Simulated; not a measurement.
# Au(100) + 1 ML S (top) / vacuum / Au(100): current against voltage

Aim: the current through Au(100) + 1 ML S (top) / vacuum / Au(100) against voltage, with the density solved under bias.

Program: an electronic-structure code. Level of theory: plane-wave DFT, PBE, PAW files; relaxation of a short slab with its outermost layers held, in the first sound run; inputs show where later runs differ. Results are calculated unless marked as measured.

## Step 1: Set-up

The cell holds 9 atoms: 8 Au and 1 S. Its edges and angles: a = 2.884 Å, b = 2.884 Å, c = 34.207 Å, α = 90.0°, β = 90.0°, γ = 90.0°. It derives from Au. Vacuum lies along c.

## Step 2: Relaxing the junction's middle

The distances at the junction aren't known in advance. A short slab of four layers a side finds them cheaply; its lowest layers are held, and so are the top ones, which fixes the distance between the electrodes.

The input, input.yaml:

```yaml
crystal:
  lattice:
    - [2.8837582304, 0.0, 0.0]
    - [0.0, 2.8837582304, 0.0]
    - [0.0, 0.0, 34.2066291152]
  atoms:
    - { symbol: Au, position: [0.5, 0.5, 0.1754045972] }
    - { symbol: Au, position: [0.0, 0.0, 0.2350165804] }
    - { symbol: Au, position: [0.5, 0.5, 0.2946285635] }
    - { symbol: Au, position: [0.0, 0.0, 0.3542405467] }
    - { symbol: S, position: [0.0, 0.0, 0.4265037068] }
    - { symbol: Au, position: [0.0, 0.0, 0.5580571547] }
    - { symbol: Au, position: [0.5, 0.5, 0.6176691379] }
    - { symbol: Au, position: [0.0, 0.0, 0.6772811211] }
    - { symbol: Au, position: [0.5, 0.5, 0.7368931043] }
kpoints:
  mp_grid: { grid: [9, 9, 1] }
hamiltonian:
  xc: pbe
scf:
  occupations: { method: fermi_dirac, width: 0.1 }
relax:
  f_tol: 0.03
  max_steps: 80
  constraints: [{ sites: [0, 1, 8, 7] }]
output:
  write_potential: true
  write_density: true
  volumetric_format: npy
```

On the command line:

```bash
dft run input.yaml --threads 4 --pin off --max-ram 15360MiB --backend cpu --events-out ev --progress --plain --runs-dir out
```

Numbers of over 12 decimals in the logs are rounded to 6 here.

The log of the run:

```text
Engine: dft, x86_64-unknown-linux-gnu
Pseudopotentials: kind: paw
Pseudopotential: Au, paw, valence charge 19, recommended cutoff 420 eV (normal), Au.paw
Pseudopotential: S, paw, valence charge 6, recommended cutoff 420 eV (normal), S.paw
Functional definition: PBE
  parameter kappa = 0.804
  parameter beta = 0.066725
  exchange = pbe_x(kappa = kappa, mu = beta*pi^2/3)
  correlation = pbe_c(beta = beta)
Crystal: 9 atoms, lattice volume = 284.464 Å³
Basis set: ecut = 420 eV, 5535 PW (Γ), exchange–correlation on 40×40×480 points (8 copies of the dense FFT grid, shifted against one another)
Bands: 95, of which v1, the nominal top of the filled ones, is band 79 counted from 1 (78 counted from 0)
Symmetry: 8 space group operations
Space group: P4mm (ITA 99), of the structure as read, at distance tolerance 6.6e-5 Å
k-points: 15 of 81
Non-local potential: Au, projectors of the file, l = 0: 3, l = 1: 2, l = 2: 2, l = 3: 1
Non-local potential: S, projectors of the file, l = 0: 2, l = 1: 2, l = 2: 2
PAW form: soft (Blöchl's): semilocal exchange-correlation on the pseudo side does not see the compensation charge
PAW one-centre angular grid: Au, 590 points (default); XC on 64 Gauss nodes
PAW one-centre angular grid: S, 110 points (default); XC on 64 Gauss nodes
Initial density: superposition of atomic densities (neutral atoms: chi_scale 0, normalization atom), corrected by the library's trained network
Initial wavefunctions: pseudopotential atomic-orbital guess
Functional: x = pbe(κ = 0.804, μ = 0.219515), c = pbe(β = 0.066725)
SCF iter   1: F=—  HF=-106094.589500 eV  |F-HF|=—  |Δ(HF+E_count)|=         —  Δρ=5.58e-3  dr2=4.09e0  ethr=1.77e-3  ⟨swp⟩=6.4  Hψ=5667  notcnv=0  defer=63
preconditioner: auto → LDOS  [metal: Δε(μ)=0.119 eV  Ē_g=8.882 eV  σ=0.100 eV  W_gap=0.29  n_scr=78 (ndim 8)  ℏωp=21.3 eV  f_vac=0.394  D(μ)=2.72/eV (n_scr^D=14)  β→1.0]
SCF iter   2: F=—  HF=-106094.514777 eV  |F-HF|=—  |Δ(HF+E_count)|=   7.47e-2  Δρ=2.37e-3  dr2=7.96e-2  ethr=1.77e-3  ⟨swp⟩=1.8  Hψ=1679  notcnv=0  defer=92
SCF iter   3: F=—  HF=-106094.508949 eV  |F-HF|=—  |Δ(HF+E_count)|=   5.83e-3  Δρ=1.54e-3  dr2=2.02e-2  ethr=5.04e-5  ⟨swp⟩=2.1  Hψ=2144  notcnv=0  defer=97
SCF iter   4: F=—  HF=-106094.505163 eV  |F-HF|=—  |Δ(HF+E_count)|=   3.79e-3  Δρ=4.12e-4  dr2=8.90e-4  ethr=1.28e-5  ⟨swp⟩=2.0  Hψ=2150  notcnv=0  defer=97
SCF iter   5: F=—  HF=-106094.504962 eV  |F-HF|=—  |Δ(HF+E_count)|=   2.02e-4  Δρ=9.31e-5  dr2=5.81e-5  ethr=5.63e-7  ⟨swp⟩=3.1  Hψ=2408  notcnv=0  defer=97
SCF iter   6: F=-106094.504952 eV  HF=-106094.504960 eV  |F-HF|=8.52e-6  |Δ(HF+E_count)|=   1.60e-6  Δρ=3.35e-5  dr2=1.05e-5  ethr=1.42e-8  ⟨swp⟩=12.9  Hψ=14188  notcnv=0
SCF 1 converged in 6 iterations: F = -106094.504952 eV  dr2 = 1.05e-5
  greatest PAW one-centre occupation: 1.000 electrons in one spin orbital (limit 2), on the Au atom at site 2 (counted from 0), in its partial waves of l = 0
relax step   1: F+E_penalty+E_count = -106094.50495158 eV  Δ(F+E_penalty+E_count) = +0.000e0 eV  max|allowed force component| = 9.546e-1 eV/Å  Δτ_max = 0.0000 Å  (6 SCF iters, dr2 threshold 2.25e-5 eV, accepted)
Initial density: handed on by an earlier stage of this run
Initial wavefunctions: those handed on with the density
iter 1 solved again at ethr=3.12e-4 eV; its pass at ethr=3.10e-3 eV (dr2=4.93e-1 eV) is discarded
SCF iter   1: F=—  HF=-106094.663937 eV  |F-HF|=—  |Δ(HF+E_count)|=         —  Δρ=7.98e-3  dr2=4.71e-1  ethr=3.12e-4  ⟨swp⟩=1.2  Hψ=5631  notcnv=0  defer=78
preconditioner: auto → LDOS  [metal: Δε(μ)=0.061 eV  Ē_g=8.871 eV  σ=0.100 eV  W_gap=0.15  n_scr=78 (ndim 8)  ℏωp=21.3 eV  f_vac=0.386  D(μ)=3.16/eV (n_scr^D=14)  β→1.0]
SCF iter   2: F=—  HF=-106094.653484 eV  |F-HF|=—  |Δ(HF+E_count)|=   1.05e-2  Δρ=4.42e-3  dr2=1.57e-1  ethr=2.98e-4  ⟨swp⟩=2.1  Hψ=2200  notcnv=0  defer=78
SCF iter   3: F=—  HF=-106094.624942 eV  |F-HF|=—  |Δ(HF+E_count)|=   2.85e-2  Δρ=1.48e-3  dr2=1.24e-2  ethr=9.93e-5  ⟨swp⟩=2.0  Hψ=2490  notcnv=0  defer=90
SCF iter   4: F=—  HF=-106094.622192 eV  |F-HF|=—  |Δ(HF+E_count)|=   2.75e-3  Δρ=2.32e-4  dr2=2.95e-4  ethr=7.88e-6  ⟨swp⟩=2.9  Hψ=2250  notcnv=0  defer=90
SCF iter   5: F=—  HF=-106094.622182 eV  |F-HF|=—  |Δ(HF+E_count)|=   1.03e-5  Δρ=6.37e-5  dr2=7.01e-5  ethr=1.87e-7  ⟨swp⟩=2.4  Hψ=2341  notcnv=0  defer=90
SCF iter   6: F=-106094.622174 eV  HF=-106094.622184 eV  |F-HF|=1.03e-5  |Δ(HF+E_count)|=   2.64e-6  Δρ=3.22e-5  dr2=1.22e-5  ethr=3.60e-8  ⟨swp⟩=12.3  Hψ=13767  notcnv=0
SCF 2 converged in 6 iterations: F = -106094.622174 eV  dr2 = 1.22e-5
relax step   2: F+E_penalty+E_count = -106094.62217391 eV  Δ(F+E_penalty+E_count) = -1.172e-1 eV  max|allowed force component| = 1.133e-1 eV/Å  Δτ_max = 0.1993 Å  (6 SCF iters, dr2 threshold 5.70e-5 eV, accepted)
SCF iter   1: F=—  HF=-106094.625198 eV  |F-HF|=—  |Δ(HF+E_count)|=         —  Δρ=1.30e-3  dr2=7.33e-3  ethr=6.35e-5  ⟨swp⟩=3.4  Hψ=2855  notcnv=0  defer=97
preconditioner: auto → LDOS  [metal: Δε(μ)=0.023 eV  Ē_g=8.871 eV  σ=0.100 eV  W_gap=0.06  n_scr=78 (ndim 8)  ℏωp=21.3 eV  f_vac=0.385  D(μ)=3.00/eV (n_scr^D=14)  β→1.0]
SCF iter   2: F=—  HF=-106094.624899 eV  |F-HF|=—  |Δ(HF+E_count)|=   2.99e-4  Δρ=5.66e-4  dr2=3.87e-3  ethr=4.64e-6  ⟨swp⟩=2.1  Hψ=2542  notcnv=0  defer=97
SCF iter   3: F=—  HF=-106094.624372 eV  |F-HF|=—  |Δ(HF+E_count)|=   5.28e-4  Δρ=1.85e-4  dr2=2.00e-4  ethr=2.45e-6  ⟨swp⟩=2.1  Hψ=2058  notcnv=0  defer=97
SCF iter   4: F=—  HF=-106094.624320 eV  |F-HF|=—  |Δ(HF+E_count)|=   5.20e-5  Δρ=4.31e-5  dr2=1.21e-5  ethr=1.26e-7  ⟨swp⟩=3.0  Hψ=2653  notcnv=0  defer=97
SCF iter   5: F=—  HF=-106094.624155 eV  |F-HF|=—  |Δ(HF+E_count)|=   1.65e-4  Δρ=1.23e-5  dr2=1.34e-6  ethr=7.68e-9  ⟨swp⟩=2.0  Hψ=2017  notcnv=0  defer=97
SCF iter   6: F=-106094.624155 eV  HF=-106094.624155 eV  |F-HF|=8.40e-9  |Δ(HF+E_count)|=   1.65e-8  Δρ=2.91e-6  dr2=4.17e-8  ethr=6.33e-11  ⟨swp⟩=9.3  Hψ=11445  notcnv=0
SCF 3 converged in 6 iterations: F = -106094.624155 eV  dr2 = 4.17e-8
relax step   3: F+E_penalty+E_count = -106094.62415505 eV  Δ(F+E_penalty+E_count) = -1.981e-3 eV  max|allowed force component| = 1.322e-2 eV/Å  Δτ_max = 0.0338 Å  (6 SCF iters, accepted)
NSCF: frozen V_eff on 15 k-points
the band table was solved once a step of the walk had ended and its energy, with any forces and stress, was formed, with the checks that follow a solve (7453 applications of the Hamiltonian). They found nothing against the state; the energy, forces and stress were not computed again (output.eigenvalues in the input reference)
WARN: The output density's exchange-correlation potential varies sharply where the density is thin. Do not read a vacuum level from v_tot or v_xc, or from such a field of the output density. On a cell that repeats whose density bears no net charge and no dipole along the vacuum's axis use v_es (v_loc + v_h of the components); under efield.dipole_correction with no amplitude use v_es + v_field, which holds any externa [...]
SCF converged after 6 iterations
Free energy (F): -106094.624155 eV
Harris-Foulkes:  -106094.624155 eV  (|F-HF|=8.40e-9)
Internal energy: -106094.524334 eV  (E = F + TS)
E sigma→0 (E₀):  -106094.574245 eV
Entropy (-TS):   -0.099821 eV (-11.091 meV/atom)
Fermi energy:    7.830788 eV
--- Per-component energies (eV) ---
  E_band       = -3515.640443
  E_kinetic    = 4936.289974
  E_local      = -188813.523689  (includes V_loc(G=0)·N_el)
  E_nonlocal   = 624.373395
  E_hartree    = 92458.446132
  E_xc         = -1914.421221
  E_vxc        = -2279.864752  (∫ρ·V_xc dr)
  E_paw        = -78255.093862  (= ΣΔE_a)
  E_vpaw       = -2899.811546  (= ΣTr[D̂ρ^β])
  E_aug_tail   = 0.011542  (compensation charges beyond the density's cutoff)
  E_ewald      = 64869.393394
  E_smearing   = -0.099821  (= −TS)
  E_closure    = 0.000000  (closes the sum)
  Σ components = -106094.624155   (vs F -106094.624155, Δ=0.00e0)
--- Forces (eV/Å), atoms counted from 1 ---
  atom   1  Au    -0.00000000     0.00000000    -0.26426860
  atom   2  Au     0.00000000     0.00000000     0.31138531
  atom   3  Au     0.00000000     0.00000000    -0.00635551
  atom   4  Au     0.00000000     0.00000000    -0.00225812
  atom   5  S      0.00000000     0.00000000     0.00504354
  atom   6  Au     0.00000000     0.00000000     0.00467463
  atom   7  Au    -0.00000000     0.00000000    -0.01322328
  atom   8  Au    -0.00000000     0.00000000    -0.32567186
  atom   9  Au    -0.00000000     0.00000000     0.29066445
  max |Σ_I F_I| component: 9.44e-6 eV/Å
--- Band table (eV; the first three rows and the last of 15) ---
  k-point 0: bands = [... 75 lower, 6.1010, 6.1094, 6.1609, 6.2241, 6.2241, 7.4750, 8.3851, 9.2248, ... 12 higher]
  k-point 1: bands = [... 75 lower, 6.0331, 6.0619, 6.1695, 6.2699, 6.5976, 7.9589, 8.2858, 8.9654, ... 12 higher]
  k-point 2: bands = [... 75 lower, 6.0568, 6.1414, 6.2008, 6.5002, 6.5560, 7.5368, 8.9075, 9.5217, ... 12 higher]
  k-point 14: bands = [... 75 lower, 8.0699, 9.2986, 9.3238, 10.7623, 10.8110, 11.0431, 11.0840, 12.4626, ... 12 higher]
--- Relaxed structure (3 steps of the walk, 3 accepted, 0 SCFs on fresh bases) ---
  F+E_penalty+E_count = -106094.62415505 eV   max|allowed force component| = 1.322e-2 eV/Å
  atoms:
    - { symbol: Au, position: [0.5, 0.5, 0.1754045972] }
    - { symbol: Au, position: [0.0, 0.0, 0.235017] }
    - { symbol: Au, position: [0.5, 0.5, 0.298297] }
    - { symbol: Au, position: [0.0, 0.0, 0.361048] }
    - { symbol: S, position: [0, 0.0, 0.430210] }
    - { symbol: Au, position: [0, 0.0, 0.552513] }
    - { symbol: Au, position: [0.5, 0.5, 0.614551] }
    - { symbol: Au, position: [0.0, 0.0, 0.6772811211] }
    - { symbol: Au, position: [0.5, 0.5, 0.7368931043] }
```

It took 23 s on 4 threads of Intel Xeon Platinum 8488C (Sapphire Rapids), shared host; peak memory 1 GiB.

Step by step:

```
step  energy less that of the first step (eV)  largest force component (eV/Å)
   1                                   0.0000                          0.9546
   2                                  -0.1172                          0.1133
   3                                  -0.1192                          0.0132
```

The run keeps the 8 symmetry operations that it works with, so distortions that break them were not tested.

The atoms that moved most (Å):

```
atom     dx     dy      dz  length
 Au4  0.000  0.000   0.233   0.233
 Au6  0.000  0.000  -0.190   0.190
  S5  0.000  0.000   0.127   0.127
 Au3  0.000  0.000   0.125   0.125
 Au7  0.000  0.000  -0.107   0.107
```

Numbers from this step:

```yaml
free_energy: -106094.6242 eV
energy_at_zero_smearing: -106094.5742 eV
fermi_energy: 7.831 eV
```

The largest force component on a free atom ends at 0.013 eV/Å, under the tolerance of 0.03, after 3 steps.

(Continued in part 2 of 2.)

[Logs are printed without paths, hosts, clocks, repeated set-up lines and the standing remarks that a program may print on its own settings, such as how far it seeks lower states.]

[Hosts, paths, dates, database ids (printed as entryN), source tags and the programs' standing remarks are cut or masked in the printed files.]
